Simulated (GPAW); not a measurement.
# VSi2N4 monolayer in an electric field, part 2 of 2

How does VSi2N4 monolayer screen a perpendicular field?

GPAW 26.7.0; GPAW, PAW setups; layer in a repeated cell with vacuum, relaxation of atoms and in-plane cell (the session's first sound run).

So far, dipole along the normal (e·Å): step 2 (relaxation) 1.8e-4; step 3 (plane waves, PBE) 8.2e-4; step 4 (In a field) -0.0619; step 5 (field on) -0.0309.

## (8) In a field

Level of this step: GPAW, PAW setups; slab in vacuum (GPAW).

Contents of run.py:

```python
import json
import numpy as np
from ase import Atoms
from gpaw import GPAW, PW
from gpaw.external import ConstantElectricField

slab = Atoms(
    ['N', 'Si', 'N', 'V', 'N', 'Si', 'N'],
    positions=[
        [-0.00000, 0.00000, 7.00000],
        [-0.00000, 1.65015, 7.55160],
        [0.00000, 1.65015, 9.31356],
        [-0.00000, -0.00000, 10.49093],
        [0.00000, 1.65015, 11.66828],
        [0.00000, 1.65015, 13.43025],
        [0.00000, 0.00000, 13.98185]],
    cell=[[2.85816, -0.0, 0.0], [-1.42908, 2.47523, 0.0], [0.0, 0.0, 20.9818]],
    pbc=[True, True, False],
    magmoms=[0.0, 0.0, 0.0, 1.0, 0.0, 0.0, 0.0])

slab.calc = GPAW(mode=PW(500), xc='PBE', kpts={'size': (12, 12, 1), 'gamma': True},
                 occupations={'name': 'fermi-dirac', 'width': 0.05}, nbands='200%',
                 convergence={'density': 1e-05}, maxiter=200,
                 poissonsolver={'dipolelayer': 'xy'},
                 external=ConstantElectricField(0.1, [0, 0, 1]),
                 symmetry={'tolerance': 1e-3}, txt='slab.txt')
result = {}
energy = slab.get_potential_energy()
fermi = slab.calc.get_fermi_level()
v = slab.calc.get_electrostatic_potential().mean((0, 1)) - fermi
n = slab.calc.get_pseudo_density().mean((0, 1))
L = slab.cell[2, 2]
z = np.arange(len(v)) * L / len(v)
low, high = slab.positions[:, 2].min(), slab.positions[:, 2].max()
below, above = np.interp([low - 4.8, high + 4.8], z, v)
slopes = [np.interp(x, z, np.gradient(v, z)) for x in (low - 4.8, high + 4.8)]
eps = np.array([[slab.calc.get_eigenvalues(k, s) for k in range(len(slab.calc.get_ibz_k_points()))]
                for s in range(slab.calc.get_number_of_spins())]) - fermi
top, bottom = eps[eps < 0].max(), eps[eps > 0].min()
dipole = slab.get_dipole_moment()[2]
print(f'energy {energy:.4f} eV, Fermi level {fermi:.4f} eV, dipole {dipole:.5f} e A')
print(f'potential 4.8 A off the faces, from the Fermi level: lower {below:.4f} eV, upper {above:.4f} eV')
print(f'slope of the potential there: lower {slopes[0]:.5f}, upper {slopes[1]:.5f} eV/A')
print(f'nearest levels on the mesh: {top:.4f} and {bottom:.4f} eV')
print('magnetic moment', round(slab.get_magnetic_moment(), 3))
result.update(energy=energy, fermi=fermi, dipole=dipole, below=below, above=above, slopes=slopes, edges=[top, bottom],
              z=z.tolist(), v=v.tolist(), n=n.tolist(), positions=slab.positions.tolist(),
              forces=slab.get_forces(apply_constraint=False).tolist(), moments=slab.get_magnetic_moments().tolist())
json.dump(result, open('result.json', 'w'))
```

Started as:

```bash
$ OMP_NUM_THREADS=1 OPENBLAS_NUM_THREADS=1 python run.py
```

Output:

```text
energy -56.6899 eV, Fermi level 1.0544 eV, dipole 0.03093 e A
potential 4.8 A off the faces, from the Fermi level: lower 5.9752 eV, upper 5.1840 eV
slope of the potential there: lower -0.00165, upper 0.00164 eV/A
nearest levels on the mesh: -0.0067 and 0.1457 eV
magnetic moment 0.978
```

It took 8.1 min on 1 thread of Arm Neoverse V2, shared host; peak memory 0.7 GiB.

The dipole is now 0.0309 e Å, against 8.2e-4 in the run without a field.

## (9) In a field

run.py, as its differences from that of step 8:

```diff
@@ -24,3 +24,3 @@
                  poissonsolver={'dipolelayer': 'xy'},
-                 external=ConstantElectricField(0.1, [0, 0, 1]),
+                 external=ConstantElectricField(0.2, [0, 0, 1]),
                  symmetry={'tolerance': 1e-3}, txt='slab.txt')
```

Output:

```text
energy -56.6946 eV, Fermi level 1.0539 eV, dipole 0.06189 e A
potential 4.8 A off the faces, from the Fermi level: lower 6.3721 eV, upper 4.7892 eV
slope of the potential there: lower -0.00165, upper 0.00164 eV/A
nearest levels on the mesh: -0.0066 and 0.1456 eV
magnetic moment 0.978
```

Wall time 8.1 min (1 thread); peak memory 0.7 GiB.

The electrostatic potential energy of an electron (without an applied field's), less the Fermi level, planar mean oscillates, so the rows of the table below give means over windows of 1.12 Å about each position, cut where the curve ends. Its maxima inside the range that stand out by 2 % of the span (Å: eV): 0.6: 6.37, 8.6: 0.372, 9.7: -6.84, 11.2: -7.12, 12.4: -0.323. Its minima: 7.1: -22.6, 9.4: -12.7, 10.5: -19.2, 11.6: -13.1, 13.9: -23.8.

Table of electrostatic potential energy of an electron (without an applied field's), less the Fermi level, planar mean by z; means over each step:

```csv
z (Å),"electrostatic potential energy of an electron (without an applied field's), less the Fermi level, planar mean (eV)"
0.56,6.24
1.68,6.37
2.80,6.37
3.92,6.37
5.04,6.26
6.16,2.27
7.28,-19.3
8.40,-3.90
9.52,-8.96
10.64,-14.3
11.76,-7.32
12.88,-9.36
14.00,-16.6
15.12,3.32
16.24,4.75
17.36,4.79
18.48,4.79
19.60,4.79
20.72,4.91
```

The dipole is now 0.0619 e Å, against 8.2e-4 in the run without a field.

## (10) Field on

run.py, as its differences from that of step 9:

```diff
@@ -24,3 +24,3 @@
                  poissonsolver={'dipolelayer': 'xy'},
-                 external=ConstantElectricField(0.2, [0, 0, 1]),
+                 external=ConstantElectricField(0.3, [0, 0, 1]),
                  symmetry={'tolerance': 1e-3}, txt='slab.txt')
```

Output:

```text
energy -56.7023 eV, Fermi level 1.0531 eV, dipole 0.09285 e A
potential 4.8 A off the faces, from the Fermi level: lower 6.7698 eV, upper 4.3948 eV
slope of the potential there: lower -0.00166, upper 0.00163 eV/A
nearest levels on the mesh: -0.0065 and 0.1455 eV
magnetic moment 0.978
```

Wall time 8.2 min (1 thread); peak memory 0.7 GiB.

The dipole is now 0.0929 e Å, against 8.2e-4 in the run without a field.

## (11) The series

The members are put on one axis.

This step: induced dipole against applied field (GPAW 26.7.0).

The dipole along the normal by field:

```csv
field (V/Å),dipole along the normal (e·Å)
-0.200,-0.0619
-0.100,-0.0309
-0.050,-0.0155
0.000,8.2e-4
0.050,0.0155
0.100,0.0309
0.200,0.0619
0.300,0.0929
```

## (12) What came out

```yaml
work_function_upper_and_lower_face: 5.569 and 5.590 eV
dipole_along_the_normal: 8.2e-4 e Å
induced_dipole_per_field: 0.309 e Å per V/Å
out_of_plane_polarisability_per_area_alpha_eps_0_a: 7.91 Å
```

In words: The field induces 0.309 e Å per V/Å, a polarisable thickness α/(ε0 A) of 7.91 Å beside 6.98 Å between the outermost nuclei. A perfect conductor would give the distance between its two image planes; a dielectric of thickness t gives t(1 - 1/ε). The induced dipole is linear in the field over this range. The small printed dipole stands for a step of -21 meV from the lower to the upper face, and the probes find -21 meV; values this small are near the numerical noise of both. One magnetic start was tried; another order may lie lower. The layer's cell and atoms come from the relaxation; spin-orbit coupling and temperature are left out.

[Logs are printed without paths, hosts, clocks, repeated set-up lines and the standing remarks that a program may print on its own settings, such as how far it seeks lower states.]

[Hosts, paths, dates, database ids (printed as entryN), source tags and the programs' standing remarks are cut or masked in the printed files.]
